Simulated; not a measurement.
## 1T-CaCl2 bilayer (AA) in a perpendicular field

The cell holds 6 atoms: 4 Cl and 2 Ca. Its edges and angles: a = 4.073 Å, b = 4.073 Å, c = 26.601 Å, α = 90.0°, β = 90.0°, γ = 120.0°. Regions: layer 1: 1T-CaCl2, 3 atoms (2 Cl and 1 Ca); layer 2: 1T-CaCl2, 3 atoms (2 Cl and 1 Ca). Vacuum lies along c.

```
method                                     : plane-wave DFT, PBE-D3(BJ), built-in PAW (and 1 further level or step)
program                                    : unnamed code
settings of one run                        : cutoff 420 eV, 12×12×1 k-mesh, smearing width 0.02585 eV, 2 layers, stack 1T-CaCl2 bilayer (AA), PAW set soft 2
cost                                       : 6 runs, 8.2 min in all on 2 threads of Intel Xeon at 2.50GHz (Skylake/Cascade Lake), shared host (the runs of this entry)
notes                                      : The program’s warnings: xc potential rough in thin density. Semilocal functionals give gaps that are too small, and excitons are not included.
gap without field                          : 5.53 eV
ionisation energy, upper face              : 8.04 eV
electron affinity, upper face              : 2.52 eV
equivalent conductor thickness, atoms held : 7.15 Å
```

The induced dipole equals that of a perfect conductor 7.15 Å thick, while the outer atoms lie 8.60 Å apart; an out-of-plane ε follows only once a thickness t is chosen, by 1 − 1/ε = 7.15 Å / t. The gap goes from 5.53 eV to 5.06 eV at 0.3 V/Å. In a field the lowest empty level of a wide-gap layer can be a state in the vacuum, whose place depends on the cell.

[Logs are printed without paths, hosts, clocks, repeated set-up lines and the standing remarks that a program may print on its own settings, such as how far it seeks lower states.]

[Hosts, paths, dates, database ids (printed as entryN), source tags and the programs' standing remarks are cut or masked in the printed files.]

[Maps of the electrostatic potential energy from the program leave out the sawtooth potential of an applied field or a dipole correction, so their vacuum need not be flat; planar profiles and work functions include it.]
